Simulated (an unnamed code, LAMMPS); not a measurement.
# Relaxing amorphous 75SiO2-25TiO2 (mol %) (96 atoms), part 2 of 2

Aim: bring amorphous 75SiO2-25TiO2 (mol %) (96 atoms) to a nearby minimum of the energy and see what moves.

unnamed code; Kohn-Sham DFT, PBE, PAW (set soft_2), plane waves.

The cell: 24 Si, 8 Ti and 64 O. The quench rate of 50 K/ps far exceeds what a furnace or splat quench reaches. The starting topology of bonds comes from the classical model. Only the Γ point is sampled, in a cell whose shortest periodic width is 11 Å.

So far. Step 4 (Relaxation): The relaxation changed the energy by -42.7 meV/atom, and atoms moved by 0.26 Å r.m.s., 0.80 Å at most.

### Step 6. Single point at the relaxed geometry

The electronic structure is read at the final geometry, in a run of its own.

File input.yaml:

```yaml
crystal:
  lattice:
    - [11.1529, 0.0, 0.0]
    - [0.0, 11.1529, 0.0]
    - [0.0, 0.0, 11.1529]
  atoms:
    - { symbol: Si, position: [0.54429, 0.83732, 0.2165] }
    - { symbol: Si, position: [0.97793, 0.92398, 0.11375] }
    - { symbol: Si, position: [0.31269, 0.95843, 0.29346] }
    - { symbol: Si, position: [0.79217, 0.63284, 0.72116] }
    - { symbol: Si, position: [0.70714, 0.63956, 0.34633] }
    - { symbol: Si, position: [0.07028, 0.91283, 0.38053] }
    - { symbol: Si, position: [0.35344, 0.10062, 0.97687] }
    - { symbol: Si, position: [0.61278, 0.06778, 0.09985] }
    - { symbol: Si, position: [0.01841, 0.48614, 0.11704] }
    - { symbol: Si, position: [0.67739, 0.15329, 0.35965] }
    - { symbol: Si, position: [0.60043, 0.99617, 0.58626] }
    - { symbol: Si, position: [0.22893, 0.8827, 0.03131] }
    - { symbol: Si, position: [0.93386, 0.15554, 0.45825] }
    - { symbol: Si, position: [0.27714, 0.62631, 0.74659] }
    - { symbol: Si, position: [0.02985, 0.42563, 0.39979] }
    - { symbol: Si, position: [0.79615, 0.15326, 0.89429] }
    - { symbol: Si, position: [0.23261, 0.19863, 0.20375] }
    - { symbol: Si, position: [0.24467, 0.60538, 0.02008] }
    - { symbol: Si, position: [0.54707, 0.71739, 0.98406] }
    - { symbol: Si, position: [0.53452, 0.44091, 0.96086] }
    - { symbol: Si, position: [0.39111, 0.41814, 0.16434] }
    - { symbol: Si, position: [0.93408, 0.67955, 0.48553] }
    - { symbol: Si, position: [0.53342, 0.75848, 0.72278] }
    - { symbol: Si, position: [0.87031, 0.02302, 0.68148] }
    - { symbol: Ti, position: [0.69456, 0.38435, 0.19517] }
    - { symbol: Ti, position: [0.67417, 0.36767, 0.72593] }
    - { symbol: Ti, position: [0.2798, 0.39798, 0.55192] }
    - { symbol: Ti, position: [0.35071, 0.11648, 0.69404] }
    - { symbol: Ti, position: [0.56522, 0.42622, 0.44097] }
    - { symbol: Ti, position: [0.95983, 0.22494, 0.1107] }
    - { symbol: Ti, position: [0.13154, 0.87245, 0.64179] }
    - { symbol: Ti, position: [0.84204, 0.68106, 0.00425] }
    - { symbol: O, position: [0.53312, 0.80386, 0.86476] }
    - { symbol: O, position: [0.10854, 0.59131, 0.06815] }
    - { symbol: O, position: [0.63839, 0.57266, 0.45752] }
    - { symbol: O, position: [0.68437, 0.69606, 0.02377] }
    - { symbol: O, position: [0.72759, 0.2281, 0.78804] }
    - { symbol: O, position: [0.09083, 0.19164, 0.22724] }
    - { symbol: O, position: [0.2618, 0.56303, 0.87889] }
    - { symbol: O, position: [0.26547, 0.74745, 0.00053] }
    - { symbol: O, position: [0.36234, 0.16738, 0.84735] }
    - { symbol: O, position: [0.8562, 0.03914, 0.82425] }
    - { symbol: O, position: [0.60211, 0.35383, 0.58336] }
    - { symbol: O, position: [0.40925, 0.68057, 0.70903] }
    - { symbol: O, position: [0.01896, 0.4753, 0.26433] }
    - { symbol: O, position: [0.96109, 0.2983, 0.43438] }
    - { symbol: O, position: [0.02926, 0.04226, 0.43535] }
    - { symbol: O, position: [0.74056, 0.97828, 0.62761] }
    - { symbol: O, position: [0.47703, 0.08709, 0.05247] }
    - { symbol: O, position: [0.81773, 0.1178, 0.37777] }
    - { symbol: O, position: [0.32584, 0.54613, 0.12828] }
    - { symbol: O, position: [0.78789, 0.48667, 0.71814] }
    - { symbol: O, position: [0.66429, 0.30068, 0.37167] }
    - { symbol: O, position: [0.89946, 0.23187, 0.95453] }
    - { symbol: O, position: [0.47964, 0.77287, 0.10221] }
    - { symbol: O, position: [0.24484, 0.51717, 0.65563] }
    - { symbol: O, position: [0.16664, 0.3973, 0.43917] }
    - { symbol: O, position: [0.73603, 0.52947, 0.25463] }
    - { symbol: O, position: [0.87321, 0.69353, 0.61531] }
    - { symbol: O, position: [0.08796, 0.9125, 0.0164] }
    - { symbol: O, position: [0.50716, 0.0845, 0.65741] }
    - { symbol: O, position: [0.21787, 0.90856, 0.39794] }
    - { symbol: O, position: [0.4083, 0.44696, 0.47058] }
    - { symbol: O, position: [0.83385, 0.30132, 0.18557] }
    - { symbol: O, position: [0.62122, 0.74433, 0.29579] }
    - { symbol: O, position: [0.53951, 0.8629, 0.61711] }
    - { symbol: O, position: [0.42955, 0.36592, 0.03069] }
    - { symbol: O, position: [0.17967, 0.73798, 0.71847] }
    - { symbol: O, position: [0.05481, 0.35806, 0.0633] }
    - { symbol: O, position: [0.30718, 0.96578, 0.94106] }
    - { symbol: O, position: [0.92415, 0.05664, 0.11657] }
    - { symbol: O, position: [0.63471, 0.93493, 0.15578] }
    - { symbol: O, position: [0.88693, 0.81789, 0.07597] }
    - { symbol: O, position: [0.29523, 0.32895, 0.22714] }
    - { symbol: O, position: [0.30118, 0.24447, 0.61222] }
    - { symbol: O, position: [0.90784, 0.14237, 0.603] }
    - { symbol: O, position: [0.24017, 0.98737, 0.66389] }
    - { symbol: O, position: [0.65293, 0.67666, 0.70841] }
    [... 12 atom lines left out ...]
    - { symbol: O, position: [0.69885, 0.10099, 0.99013] }
    - { symbol: O, position: [0.51315, 0.42635, 0.24798] }
    - { symbol: O, position: [0.85738, 0.68022, 0.84238] }
    - { symbol: O, position: [0.25447, 0.16243, 0.06251] }
    - { symbol: O, position: [0.26106, 0.90831, 0.16956] }
    - { symbol: O, position: [0.63203, 0.15324, 0.21837] }
kpoints:
  mp_grid: { grid: [1, 1, 1] }
hamiltonian:
  xc: pbe
scf:
  occupations: { method: fermi_dirac, width: 0.025 }
output:
  forces: true
  stress: true
  populations: true
  dos:
    method: { smearing: { sigma: 0.08 } }
    de: 0.1
    projected: { site_lists: { O: [O], Si: [Si], Ti: [Ti] } }
  eigenvalues: true
  write_density: true
  write_potential: true
  volumetric_format: npy
```

Run with:

```console
$ dft run input.yaml --threads 4 --pin off --max-ram 8192MiB --backend cpu --events-out ev --progress --plain --runs-dir out
```

It took 1.7 min on 4 threads of AMD EPYC (Zen 3), shared host; peak memory 1.8 GiB.

The program notes that the exchange-correlation potential is rough where the density is thin.

Read from the output:

| Item | Value |
| --- | --- |
| free energy | -71677.2926 eV |
| free energy per atom | -746.6385 eV/atom |
| SCF cycles | 12 |
| pressure | 0.6023 GPa |
| r.m.s. force component | 0.00904 eV/Å |
| longest force | 0.04209 eV/Å |
| Fermi energy | 3.954 eV |
| gap (highest filled to lowest empty level) | 2.196 eV |
| spilling of the projection | 0.01038 |

Löwdin charges by element and coordination (they lack the spilled electrons, 0.062 e an atom on average):

```
element  coordination  atoms  mean charge (e)  spread   least    most
      O           all     64           -0.742  0.0624  -0.814  -0.559
      O             2     61           -0.740  0.0631  -0.814  -0.559
      O             3      3           -0.775   0.027  -0.812  -0.750
     Si           all     24             1.75  0.0217    1.71    1.78
     Ti           all      8             1.42  0.0184    1.39    1.45
     Ti             4      5             1.42  0.0141    1.41    1.45
     Ti             5      3             1.41  0.0199    1.39    1.43
```

Density of states as counts of states in windows of 1 eV (from the Fermi level), total and the larger projections:

```
from (eV)  to (eV)  total   O p  Ti d  Si p
      -14      -12    0.0   0.0   0.0   0.0
      -12      -11    0.6   0.4   0.0   0.0
      -11      -10    9.7   6.4   0.0   0.4
      -10       -9   14.4   9.7   0.1   1.0
       -9       -8   14.6  10.3   0.2   1.6
       -8       -7   26.8  20.3   0.2   4.9
       -7       -6   35.1  26.2   2.1   4.7
       -6       -5   42.5  33.0   3.4   3.4
       -5       -4   71.0  60.2   4.9   2.7
       -4       -3   81.8  73.6   3.9   1.8
       -3       -2   72.0  68.0   1.7   0.8
       -2       -1   15.3  14.6   0.2   0.2
       -1        0    0.0   0.0   0.0   0.0
        0        1    0.4   0.1   0.3   0.0
        1        2   12.6   1.6  10.1   0.2
        2        3   27.1   4.2  20.8   0.5
        3        4   26.5   4.5  17.0   0.7
        4        5   15.8   3.0   7.7   1.2
```

The curve was stored every 0.10 eV, coarse against its broadening of 0.08 eV, so these counts are rough.

Between -26 and -14 eV lie 128 more states.

The stored curve holds about 512 of the 576 electrons; the rest, give or take the few that broadening carries across the Fermi level, lie in deeper levels below its range.

The levels nearest the highest filled one (over half full), pooled over k-points and spins:

```
level less the highest filled one (eV)  occupation
                                -0.743           2
                                -0.655           2
                                -0.618           2
                                -0.407           2
                                -0.394           2
                                     0           2
                                  2.20           0
                                  2.38           0
                                  2.56           0
                                  2.75           0
                                  3.00           0
                                  3.12           0
```

Mean Löwdin charges: O -0.74, Si +1.75, Ti +1.42 e (they miss 1.0 % of the electrons, so they add up to more than the cell's charge). The largest share in the top eV of filled states is O p (96 % of the projected weight), and in the lowest eV of empty states Ti d (82 % of the projected weight).

The surroundings of O53, which has 3 bonded neighbours where the commonest count for O is 2, nearest first, numbered as they follow in the input and with coordinates relative to it.

```
atom      x      y      z  distance (Å)  bonds  Löwdin charge (e)
 O53   0.00   0.00   0.00          0.00      3              -0.75
Si10   0.15  -1.64  -0.13          1.66      4               1.75
Ti29  -1.10   1.40   0.77          1.94      5               1.39
Ti25   0.34   0.93  -1.97          2.20      5               1.40
 O96  -0.36  -1.64  -1.71          2.40      2              -0.79
 O43  -0.69   0.59   2.36          2.53      2              -0.58
 O92  -1.69   1.40  -1.38          2.59      3              -0.81
 O50   1.71  -2.04   0.07          2.66      2              -0.78
 O64   1.89   0.01  -2.08          2.81      2              -0.57
 O90  -0.67  -2.69   0.87          2.90      2              -0.77
 O58   0.80   2.55  -1.31          2.98      2              -0.66
```

The column of bonds counts only the pairs O-Si within 2.08 Å, O-Ti within 2.64 Å; other neighbours, such as metal atoms beside each other in a compound, aren't counted, and periodic images can show an atom twice.

### Step 7. Results

```json
{"energy change in the relaxation": "-42.72 meV/atom", "r.m.s. displacement": "0.2594 Å", "largest displacement": "0.7999 Å", "free energy per atom": "-746.6385 eV/atom", "pressure": "0.6023 GPa", "r.m.s. force component": "0.00904 eV/Å", "gap (highest filled to lowest empty level)": "2.196 eV", "wall time of the 3 DFT runs": "15 min"}
```

In words: Relaxation lowers the energy by 42.7 meV/atom and moves atoms by 0.26 Å r.m.s.; the r.m.s. force component goes from 0.83 to 0.0090 eV/Å. By the final cutoffs 0 of 130 bonded pairs parted and 1 joined. From the first step to the last the energy fell by 4.101 eV, and the largest move was 0.80 Å (O43). The O-Ti bonds change most in mean length: from 1.840 Å (spread 0.140) to 1.876 Å (spread 0.135), and their number from 34 to 35. With the cutoffs above, 95 % of O atoms have 2, all Si atoms have 4 and 62 % of Ti atoms have 4 bonded neighbours. Counting bonds to Si alone, not to Ti, 58 % of the oxygens join two of these atoms and 34 % one; 8 % join none. Filled and empty levels are parted by 2.20 eV (at Γ alone); a semilocal functional tends to put such gaps too low. In a disordered cell it changes from sample to sample, and tail or defect levels can set it.

What to keep in mind: The network of bonds at the start is that of the classical potential that made the cell; in DFT 0 of its 130 bonded pairs passed out of the cutoffs and 1 came within them.

[Logs are printed without paths, hosts, clocks, repeated set-up lines and the standing remarks that a program may print on its own settings, such as how far it seeks lower states.]

[Hosts, paths, dates, database ids (printed as entryN), source tags and the programs' standing remarks are cut or masked in the printed files.]
